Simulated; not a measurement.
# Scatterers in a linear Cu chain

Which defect blocks the current most, and in which spin?

Calculated with an electronic-structure code; DFT LDA, plane waves, PAW; relaxation of a chain's period, in the first sound run; inputs show where later runs differ.

This is a report of a sequence of runs, with most program output left out.

**1. Set-up**

The cell holds 1 atom: 1 Cu. Cell: a = 7.500 Å, b = 7.500 Å, c = 2.455 Å, α = 90.0°, β = 90.0°, γ = 90.0°. Vacuum lies along a and b. The structure's axis is c.

Coordinates:

```cif
data_structure
_symmetry_space_group_name_H-M 'P 1'
_symmetry_Int_Tables_number 1
_cell_length_a 7.5000
_cell_length_b 7.5000
_cell_length_c 2.4552
_cell_angle_alpha 90.000
_cell_angle_beta 90.000
_cell_angle_gamma 90.000
_cell_volume 138.10
loop_
_atom_site_label
_atom_site_type_symbol
_atom_site_fract_x
_atom_site_fract_y
_atom_site_fract_z
_atom_site_occupancy
Cu1 Cu 0.50000 0.50000 0.00000 1
```

**2. Relaxation of atoms and period**

Band widths follow the bond lengths, so the chain is relaxed first. The atoms and the third cell vector are free; the box across stays fixed as vacuum. Moments are seeded so that a magnetic state can form if it lies lower. A Fermi-Dirac smearing is set since the result may be a metal. The pressure printed is a third of the stress's trace over the whole box, vacuum included; only the stress along the axis is relaxed.

input.yaml reads:

```yaml
crystal:
  lattice:
    - [7.5, 0.0, 0.0]
    - [0.0, 7.5, 0.0]
    - [0.0, 0.0, 2.4552]
  atoms:
    - { symbol: Cu, position: [0.5, 0.5, 0.0], spin: 0.5 }
magnetization:
  spin_polarized: true
kpoints:
  mp_grid: { grid: [1, 1, 33] }
scf:
  occupations: { method: fermi_dirac, width: 0.05 }
hamiltonian:
  xc: lda
relax:
  cell: { fix: [a, b, alpha, beta, gamma] }
  max_steps: 60
```

Launch:

```
> dft run input.yaml --threads 4 --pin off --max-ram 8192MiB --backend cpu --events-out ev --progress --plain --runs-dir out
```

Elapsed: 10 s, on 4 threads of Arm Neoverse V2, shared host; peak memory 0.43 GiB; 27 s of CPU time.

Step by step:

| step | energy less that of the first step (eV) | largest force component (eV/Å) | pressure (GPa) | volume (Å³) |
| --- | --- | --- | --- | --- |
| 1 | 0.0000 | 0.0000 | -1.04 | 138.10 |
| 2 | -0.0811 | 0.0000 | -0.81 | 133.15 |
| 3 | -0.1452 | 0.0000 | -0.27 | 126.42 |
| 4 | -0.1482 | 0.0000 | 0.04 | 123.85 |
| 5 | -0.1489 | 0.0000 | -0.06 | 124.58 |
| 6* | -0.1481 | 0.0000 | -0.06 | 124.58 |

Relaxation steps marked * repeat the geometry before them on a plane-wave basis chosen anew for their cell, so energy and pressure can jump there.

| cell as run | before | after | change |
| --- | --- | --- | --- |
| c (Å) | 2.455 | 2.215 | -9.8 % |

Final coordinates:

```
Cu
1.0
     7.50000    0.00000    0.00000
     0.00000    7.50000    0.00000
     0.00000    0.00000    2.21481
Cu
1
Direct
  0.50000 0.50000 0.00000
```

This step gave:

```
energy at zero smearing    : -6553.1126 eV
cell length along the wire : 2.215 Å
```

The cell's length comes to 2.215 Å with no moment.

**3. Bands of the perfect wire**

This step: DFT LDA, plane waves, PAW; channels and complex bands of a perfect chain.

At the relaxed period the Bloch states of the perfect chain are found at each energy: those that move forward count the open channels, and those that decay describe how a disturbance dies away inside the wire itself. An energy step of 0.035 eV is under the 0.039 eV that the program asks for its thermal average at 300 K.

input.yaml reads:

```yaml
crystal:
  lattice:
    - [7.5, 0.0, 0.0]
    - [0.0, 7.5, 0.0]
    - [0.0, 0.0, 2.2148083938]
  atoms:
    - { symbol: Cu, position: [0.5, 0.5, 0.0] }
kpoints:
  mp_grid: { grid: [1, 1, 37] }
scf:
  occupations: { method: fermi_dirac, width: 0.05 }
hamiltonian:
  xc: lda
output:
  transmission:
    e_range: [-2, 2]
    de: 0.035
    kmesh: [1, 1]
    reduced_basis: true
    leads: [[0, 0]]
```

The job ended after 6.8 s (4 threads; peak memory 0.47 GiB; 23 s of CPU time).

Numbers from this step:

- energy at zero smearing: -6553.1127 eV
- channels at the energy nearest the Fermi level, one spin: 1
- conductance of the lead as this run defines it: 1.132 G₀
- band gap: 0 eV

The open channels of the lead, one spin by energy, zero at the Fermi level:

| energy (eV) | open channels of the lead, one spin |
| --- | --- |
| -2.000 | 3 |
| -1.895 | 3 |
| -1.790 | 3 |
| -1.685 | 3 |
| -1.615 | 3 |
| -1.510 | 3 |
| -1.405 | 3 |
| -1.300 | 3 |
| -1.195 | 4 |
| -1.090 | 4 |
| -0.985 | 6 |
| -0.915 | 6 |
| -0.810 | 6 |
| -0.705 | 6 |
| -0.600 | 6 |
| -0.495 | 4 |
| -0.390 | 4 |
| -0.285 | 4 |
| -0.215 | 4 |
| -0.110 | 3 |
| -0.005 | 1 |
| 0.100 | 1 |
| 0.205 | 1 |
| 0.310 | 1 |
| 0.415 | 1 |
| 0.485 | 1 |
| 0.590 | 1 |
| 0.695 | 1 |
| 0.800 | 1 |
| 0.905 | 1 |
| 1.010 | 1 |
| 1.115 | 1 |
| 1.185 | 1 |
| 1.290 | 1 |
| 1.395 | 1 |
| 1.500 | 1 |
| 1.605 | 1 |
| 1.710 | 1 |
| 1.815 | 1 |
| 1.885 | 1 |

The slowest values at each energy, most degenerate partners merged, listed up to 1.5 1/Å. Im kz of the slowest decaying states against energy, zero at the Fermi level:

| energy (eV) | decay 1 (Å⁻¹) | decay 2 (Å⁻¹) | decay 3 (Å⁻¹) | decay 4 (Å⁻¹) |
| --- | --- | --- | --- | --- |
| -2.0000 | 0.610 | 1.06 | 1.07 | 1.37 |
| -1.7550 | 0.507 | 0.962 | 0.969 | 1.35 |
| -1.5100 | 0.369 | 0.830 | 0.835 | 1.32 |
| -1.2650 | 0.108 | 0.634 | 0.639 | 1.30 |
| -0.9850 | 1.28 | 1.29 | 1.44 | - |
| -0.7400 | 1.26 | 1.27 | 1.42 | - |
| -0.4950 | 0.301 | 0.302 | 1.24 | 1.24 |
| -0.2500 | 0.671 | 0.672 | 1.21 | 1.22 |
| -0.0050 | 0.125 | 0.226 | 0.859 | 0.859 |
| 0.2400 | 0.258 | 0.385 | 0.990 | 0.990 |
| 0.4850 | 0.325 | 0.491 | 1.09 | 1.09 |
| 0.7650 | 0.370 | 0.584 | 1.09 | 1.15 |
| 1.0100 | 0.391 | 0.650 | 1.06 | 1.13 |
| 1.2550 | 0.401 | 0.707 | 1.02 | 1.12 |
| 1.5000 | 0.399 | 0.756 | 0.989 | 1.11 |
| 1.7450 | 0.388 | 0.799 | 0.954 | 1.09 |

By hand: the program gives 1.5593 × 10^14 S/m² over the cell's cross-section of 56.25 Å² = 5.625 × 10^-19 m², so one cell conducts 8.771 × 10^-5 S. Divided by G0 = 2e²/h = 7.748 × 10^-5 S this is 1.13 G0, a resistance of 11.4 kΩ.

At the computed energy nearest the Fermi level there are 1 channel a spin, and the thermal average gives 1.13 G₀.

**4. Relaxing the junction, k-mesh 1×1×2, spin collinear**

This step: DFT LDA, plane waves, PAW; relaxation of a junction in a chain, ends held.

System of this step: linear Cu chain, one Cu replaced by La. The cell holds 13 atoms: 12 Cu and 1 La. Its edges and angles: a = 7.500 Å, b = 7.500 Å, c = 30.143 Å, α = 90.0°, β = 90.0°, γ = 90.0°. Regions: held atoms, 7 atoms (7 Cu); free atoms, 6 atoms (5 Cu and 1 La). Vacuum lies along a and b. The structure's axis is c.

6 atoms at the defect are free to relax, while 7 stay where the perfect chain has them, so that the ends still repeat as a lead.

input.yaml reads:

```yaml
crystal:
  lattice:
    - [7.5, 0.0, 0.0]
    - [0.0, 7.5, 0.0]
    - [0.0, 0.0, 30.1425091194]
  atoms:
    - { symbol: Cu, position: [0.5, 0.5, 0.0] }
    - { symbol: Cu, position: [0.5, 0.5, 0.073477904] }
    - { symbol: Cu, position: [0.5, 0.5, 0.146955808] }
    - { symbol: Cu, position: [0.5, 0.5, 0.220433712] }
    - { symbol: Cu, position: [0.5, 0.5, 0.293911616] }
    - { symbol: Cu, position: [0.5, 0.5, 0.36738952] }
    - { symbol: La, position: [0.5, 0.5, 0.463261048], spin: 1.0 }
    - { symbol: Cu, position: [0.5, 0.5, 0.559132576] }
    - { symbol: Cu, position: [0.5, 0.5, 0.63261048] }
    - { symbol: Cu, position: [0.5, 0.5, 0.706088384] }
    - { symbol: Cu, position: [0.5, 0.5, 0.779566288] }
    - { symbol: Cu, position: [0.5, 0.5, 0.853044192] }
    - { symbol: Cu, position: [0.5, 0.5, 0.926522096] }
magnetization:
  spin_polarized: true
kpoints:
  mp_grid: { grid: [1, 1, 2] }
scf:
  occupations: { method: fermi_dirac, width: 0.05 }
hamiltonian:
  xc: lda
relax:
  constraints: [{ sites: [0, 1, 2, 3, 10, 11, 12] }]
  f_tol: 0.03
  max_steps: 40
```

It took 3.1 min on 4 threads; peak memory 3.7 GiB.

Step by step:

| step | energy less that of the first step (eV) | largest force component (eV/Å) |
| --- | --- | --- |
| 1 | 0.0000 | 1.0413 |
| 2 | -0.1644 | 0.6183 |
| 3 | -0.2319 | 0.2554 |
| 4 | -0.2458 | 0.0345 |
| 5 | -0.2460 | 0.0027 |

The atoms that moved most (Å):

| atom | dx | dy | dz | length |
| --- | --- | --- | --- | --- |
| Cu8 | 0.000 | 0.000 | -0.275 | 0.275 |
| Cu9 | 0.000 | 0.000 | -0.183 | 0.183 |
| Cu6 | 0.000 | 0.000 | 0.180 | 0.180 |
| Cu10 | 0.000 | 0.000 | -0.101 | 0.101 |
| Cu5 | 0.000 | 0.000 | 0.088 | 0.088 |
| La7 | 0.000 | 0.000 | -0.047 | 0.047 |

Numbers from this step:

```yaml
energy_at_zero_smearing: -84711.7661 eV
total_moment: 0.7020 μB
absolute_moment: 0.8565 μB
```

Site moment by atom:

| atom | site moment (μB) |
| --- | --- |
| Cu1 | -0.004 |
| Cu2 | -0.004 |
| Cu3 | -0.003 |
| Cu4 | -0.005 |
| Cu5 | -0.008 |
| Cu6 | 0.004 |
| La7 | 0.137 |
| Cu8 | 0.004 |
| Cu9 | -0.008 |
| Cu10 | -0.005 |
| Cu11 | -0.003 |
| Cu12 | -0.004 |
| Cu13 | -0.004 |

The largest force component on a free atom ends at 0.003 eV/Å, under the limit of 0.03. La ends nearest to Cu at 2.66 Å and Cu at 2.66 Å; its sphere holds +0.14 μB.

**5. Transmission, k-mesh 1×1×4, spin collinear**

This step: DFT LDA, plane waves, PAW; transmission of a junction in a chain.

The cell is now read as a scatterer between two semi-infinite leads, named by two sites one period apart. The scattering states in its self-consistent potential are matched to the leads' states at each energy. One point across is taken, as for a wire in vacuum.

input.yaml reads:

```yaml
crystal:
  lattice:
    - [7.5, 0.0, 0.0]
    - [0.0, 7.5, 0.0]
    - [0.0, 0.0, 30.1425091194]
  atoms:
    - { symbol: Cu, position: [0.5, 0.5, 0.0] }
    - { symbol: Cu, position: [0.5, 0.5, 0.073477904] }
    - { symbol: Cu, position: [0.5, 0.5, 0.146955808] }
    - { symbol: Cu, position: [0.5, 0.5, 0.220433712] }
    - { symbol: Cu, position: [0.5, 0.5, 0.2968334085] }
    - { symbol: Cu, position: [0.5, 0.5, 0.3733767101] }
    - { symbol: La, position: [0.5, 0.5, 0.4617056304], spin: 0.14 }
    - { symbol: Cu, position: [0.5, 0.5, 0.5500074313] }
    - { symbol: Cu, position: [0.5, 0.5, 0.6265359521] }
    - { symbol: Cu, position: [0.5, 0.5, 0.7027467325] }
    - { symbol: Cu, position: [0.5, 0.5, 0.779566288] }
    - { symbol: Cu, position: [0.5, 0.5, 0.853044192] }
    - { symbol: Cu, position: [0.5, 0.5, 0.926522096] }
magnetization:
  spin_polarized: true
kpoints:
  mp_grid: { grid: [1, 1, 4] }
scf:
  occupations: { method: fermi_dirac, width: 0.05 }
hamiltonian:
  xc: lda
output:
  transmission:
    e_range: [-2, 2]
    de: 0.035
    kmesh: [1, 1]
    reduced_basis: true
    leads: [[12, 0]]
  dos: { projected: true, e_range: [-4, 3] }
  write_potential: true
  write_density: true
  volumetric_format: npy
  elf: true
```

It took 4.6 min on 4 threads; peak memory 4.3 GiB.

Numbers from this step:

* energy at zero smearing: -84711.7598 eV
* total moment: 0.7898 μB
* absolute moment: 0.8801 μB
* transmission at the energy nearest the Fermi level, spin up: 0.6958
* transmission at the energy nearest the Fermi level, spin down: 0.8201
* channels at the energy nearest the Fermi level, spin up: 1
* channels at the energy nearest the Fermi level, spin down: 1
* step of the lead's Hamiltonian: 10.5 meV
* conductance of the junction: 0.7475 G₀

The transmission by energy, zero at the Fermi level:

| energy (eV) | spin up | spin down |
| --- | --- | --- |
| -2.000 | 0.899 | 0.920 |
| -1.790 | 0.967 | 0.971 |
| -1.615 | 1.05 | 1.04 |
| -1.405 | 0.959 | 0.957 |
| -1.195 | 0.296 | 0.278 |
| -0.985 | 0.424 | 0.389 |
| -0.810 | 0.739 | 0.689 |
| -0.600 | 0.892 | 0.856 |
| -0.495 | 0.903 | 0.869 |
| -0.390 | 0.894 | 0.860 |
| -0.215 | 0.890 | 0.843 |
| -0.075 | 0.999 | 0.836 |
| -0.005 | 0.696 | 0.820 |
| 0.065 | 0.748 | 0.806 |
| 0.205 | 0.706 | 0.771 |
| 0.415 | 0.275 | 0.416 |
| 0.590 | 0.653 | 0.0106 |
| 0.800 | 0.987 | 0.899 |
| 1.010 | 1.000 | 0.993 |
| 1.185 | 1.000 | 0.999 |
| 1.395 | 0.999 | 1.000 |
| 1.605 | 0.998 | 0.999 |
| 1.815 | 0.997 | 0.999 |

The open channels of the lead by energy, zero at the Fermi level:

| energy (eV) | spin up | spin down |
| --- | --- | --- |
| -2.000 | 3 | 3 |
| -1.895 | 3 | 3 |
| -1.790 | 3 | 3 |
| -1.685 | 3 | 3 |
| -1.615 | 3 | 3 |
| -1.510 | 3 | 3 |
| -1.405 | 3 | 3 |
| -1.300 | 3 | 3 |
| -1.195 | 4 | 4 |
| -1.090 | 4 | 4 |
| -0.985 | 6 | 6 |
| -0.915 | 6 | 6 |
| -0.810 | 6 | 6 |
| -0.705 | 6 | 6 |
| -0.600 | 6 | 6 |
| -0.495 | 4 | 4 |
| -0.390 | 4 | 4 |
| -0.285 | 4 | 4 |
| -0.215 | 4 | 4 |
| -0.110 | 3 | 3 |
| -0.005 | 1 | 1 |
| 0.100 | 1 | 1 |
| 0.205 | 1 | 1 |
| 0.310 | 1 | 1 |
| 0.415 | 1 | 1 |
| 0.485 | 1 | 1 |
| 0.590 | 1 | 1 |
| 0.695 | 1 | 1 |
| 0.800 | 1 | 1 |
| 0.905 | 1 | 1 |
| 1.010 | 1 | 1 |
| 1.115 | 1 | 1 |
| 1.185 | 1 | 1 |
| 1.290 | 1 | 1 |
| 1.395 | 1 | 1 |
| 1.500 | 1 | 1 |
| 1.605 | 1 | 1 |
| 1.710 | 1 | 1 |
| 1.815 | 1 | 1 |
| 1.885 | 1 | 1 |

Projected DOS an atom over height of the atomic layer and energy from the Fermi level. Layers: Cu Cu Cu Cu Cu Cu La Cu Cu Cu Cu Cu Cu (hydrogen named only where alone); broadened by a Gaussian of 0.15 eV, since few k-points sample the long cell.

Values in states/eV, 22 rows by 13 columns, each cell a mean:
```
 0.2  0.2  0.2  0.2  0.2  0.1  0.3  0.1  0.2  0.2  0.2  0.2  0.2
 0.2  0.2  0.2  0.2  0.2  0.2  1.2  0.2  0.2  0.2  0.2  0.2  0.2
 0.2  0.2  0.2  0.2  0.2  0.2  7.4  0.2  0.2  0.2  0.2  0.2  0.2
 0.2  0.3  0.1  0.3  0.3  0.5 28.3  0.5  0.3  0.4  0.1  0.3  0.2
 0.2  0.3  0.2  0.3  0.4  0.5 37.3  0.5  0.4  0.3  0.2  0.3  0.2
 1.1  1.0  1.1  0.5  0.5  0.2 14.4  0.2  0.4  0.5  1.1  1.0  1.1
 3.2  3.6  3.8  2.8  0.8  0.2  3.4  0.2  0.7  2.6  3.9  3.7  3.3
 4.4  4.7  5.7  6.4  1.4  0.2  0.9  0.2  1.5  7.5  6.5  5.1  4.6
 8.8  8.2  7.7 11.6  2.9  0.2  0.5  0.2  3.3 13.2  8.9  8.1  8.6
 8.7  9.1  7.9  8.1  8.1  0.2  0.4  0.2  9.0  7.7  7.7  9.2  8.3
 5.2  5.1  5.3  3.4 12.9  0.4  0.3  0.3 11.9  2.6  4.8  4.5  5.7
 2.7  2.4  2.9  1.8  7.1  0.6  0.3  0.6  6.4  1.9  2.9  2.2  2.6
 2.3  2.3  2.2  3.0  4.2  0.7  0.4  0.8  5.0  3.3  2.6  2.6  2.1
 2.9  2.9  3.3  2.7  2.0  0.9  0.5  1.0  1.8  1.7  2.4  3.2  3.2
 1.9  1.8  1.4  0.9  0.8  3.7  0.9  3.5  0.6  0.5  0.8  1.4  1.8
 0.4  0.6  0.2  0.5  0.6 10.9  0.7 10.9  0.7  0.5  0.2  0.5  0.4
 0.5  0.2  0.3  0.6  0.3  6.7  0.2  6.8  0.4  0.7  0.5  0.2  0.4
 0.5  0.2  0.4  0.6  0.5  7.1  0.5  7.1  0.5  0.6  0.6  0.2  0.4
 0.2  0.6  0.9  0.4  0.4  6.8  0.7  6.7  0.4  0.3  0.7  0.8  0.3
 0.7  0.7  0.6  0.3  0.4  1.8  0.2  1.7  0.5  0.3  0.6  0.8  0.8
 1.0  0.8  0.6  0.5  0.7  1.1  0.2  1.3  0.7  0.3  0.4  0.7  0.9
 0.2  0.2  0.2  0.3  0.8  1.9  0.8  1.9  0.7  0.2  0.1  0.2  0.2
```
Columns: height of the atomic layer (Å) from 0 to 27.9 (not evenly spaced); rows upwards: energy from the Fermi level (eV) from -3.98 to 1.47.

Spin density in the ca plane at fractional y = 0.500, with atoms of Cu and La within 0.2 Å of it.

Ten even steps from '0' (-0.025 e/Å³) to '9' (0.081 e/Å³), each cell a mean:
```
22222222222222222222222222222222222222222222
22222222222222222222222222222222222222222222
22222222222222222222222222222222222222222222
22222222222222222222222223332222222222222222
22222222222222222222222233333222222222222222
22222222222222222222222234433222222222222222
22222222222222222222222234432222222222222222
22222222222222222222222223322222222222222222
22222222222212222222223554445432222222212222
22222112222101222322234897789632223222100222
22222212222111222222224676677532222222111222
22222222222222222222223333333322222222222222
22222222222222222222222234432222222222222222
22222222222222222222222234433222222222222222
22222222222222222222222234433222222222222222
22222222222222222222222233332222222222222222
22222222222222222222222222322222222222222222
22222222222222222222222222222222222222222222
22222222222222222222222222222222222222222222
22222222222222222222222222222222222222222222
```
Columns run along c (16.0 Å, from fractional 0.15 to 0.68 of the cell), rows up along a (7.5 Å). Atoms in or near the plane, at fractional coordinates: Cu at (0.22, 0.50), Cu at (0.30, 0.50), Cu at (0.37, 0.50), La at (0.46, 0.50), Cu at (0.55, 0.50), Cu at (0.63, 0.50).

ELF in the ca plane at fractional y = 0.500, with atoms of Cu and La within 0.2 Å of it. It is the smooth field of the valence electrons, not physical close to the nuclei.

Values, 11 rows by 16 columns, each cell a mean:
```
0.01 0.01 0.01 0.01 0.01 0.01 0.01 0.04 0.38 0.84 0.41 0.04 0.01 0.01 0.01 0.01
0.05 0.04 0.06 0.05 0.06 0.04 0.06 0.08 0.26 0.59 0.28 0.08 0.06 0.04 0.06 0.05
0.15 0.13 0.16 0.15 0.16 0.14 0.19 0.25 0.12 0.22 0.12 0.25 0.20 0.14 0.16 0.15
0.19 0.21 0.19 0.24 0.19 0.24 0.23 0.34 0.19 0.50 0.19 0.34 0.23 0.24 0.19 0.24
0.27 0.21 0.29 0.21 0.30 0.22 0.26 0.28 0.52 0.69 0.54 0.28 0.27 0.22 0.30 0.21
0.49 0.24 0.58 0.20 0.60 0.23 0.48 0.36 0.62 0.29 0.63 0.34 0.50 0.22 0.61 0.20
0.21 0.21 0.22 0.22 0.22 0.23 0.21 0.28 0.43 0.78 0.45 0.29 0.21 0.23 0.22 0.22
0.19 0.20 0.20 0.22 0.20 0.22 0.24 0.34 0.14 0.33 0.13 0.34 0.24 0.22 0.20 0.23
0.11 0.10 0.13 0.12 0.13 0.10 0.15 0.19 0.15 0.29 0.15 0.19 0.16 0.10 0.13 0.12
0.03 0.03 0.04 0.03 0.04 0.02 0.03 0.06 0.30 0.69 0.33 0.06 0.03 0.02 0.04 0.03
0.01 0.00 0.01 0.01 0.01 0.00 0.01 0.03 0.40 0.86 0.43 0.04 0.01 0.00 0.01 0.01
```
Columns run along c (16.0 Å, from fractional 0.15 to 0.68 of the cell), rows up along a (7.5 Å). Atoms in or near the plane, at fractional coordinates: Cu at (0.22, 0.50), Cu at (0.30, 0.50), Cu at (0.37, 0.50), La at (0.46, 0.50), Cu at (0.55, 0.50), Cu at (0.63, 0.50).

Valence density in the ca plane at fractional y = 0.500, with atoms of Cu and La within 0.2 Å of it. It is the smooth field of the valence electrons, not physical close to the nuclei.

Ten steps, logarithmic in the rise over the least value, from '0' (0 e/Å³) to '9' (54 e/Å³), each cell a mean:
```
00000000000000000000000000000000000000000000
00000000000000000000000000000000000000000000
00000000000000000000000000000000000000000000
00000000000000000000000000000000000000000000
00000000000000000000000000000000000000000000
00000000000000000000000000000000000000000000
00000000000000000000000001100000000000000000
21000121000121000122100012221000121000121000
64112564101465211366311123322112565101465211
97313897312798412599511222222113897312798411
86213786212687311488411123322112786212687311
42101342101243100243200122221001343101243100
10000010000010000011000011110000010000010000
00000000000000000000000000000000000000000000
00000000000000000000000000000000000000000000
00000000000000000000000000000000000000000000
00000000000000000000000000000000000000000000
00000000000000000000000000000000000000000000
00000000000000000000000000000000000000000000
00000000000000000000000000000000000000000000
```
Columns run along c (16.0 Å, from fractional 0.15 to 0.68 of the cell), rows up along a (7.5 Å). Atoms in or near the plane, at fractional coordinates: Cu at (0.22, 0.50), Cu at (0.30, 0.50), Cu at (0.37, 0.50), La at (0.46, 0.50), Cu at (0.55, 0.50), Cu at (0.63, 0.50).

By hand: the program gives 1.0297 × 10^14 S/m² over the cell's cross-section of 56.25 Å² = 5.625 × 10^-19 m², so one cell conducts 5.792 × 10^-5 S. Divided by G0 = 2e²/h = 7.748 × 10^-5 S this is 0.748 G0, a resistance of 17.3 kΩ.

The conductance is 0.748 G₀, with 1 spin-up and 1 spin-down channels open in the lead. The lead's Hamiltonian steps by 10.5 meV, which the program lets pass, though it counts in the error estimate. The largest term of the program's error estimate is 6 %.

[end of part 1 of 3]

[Logs are printed without paths, hosts, clocks, repeated set-up lines and the standing remarks that a program may print on its own settings, such as how far it seeks lower states.]

[Hosts, paths, dates, database ids (printed as entryN), source tags and the programs' standing remarks are cut or masked in the printed files.]
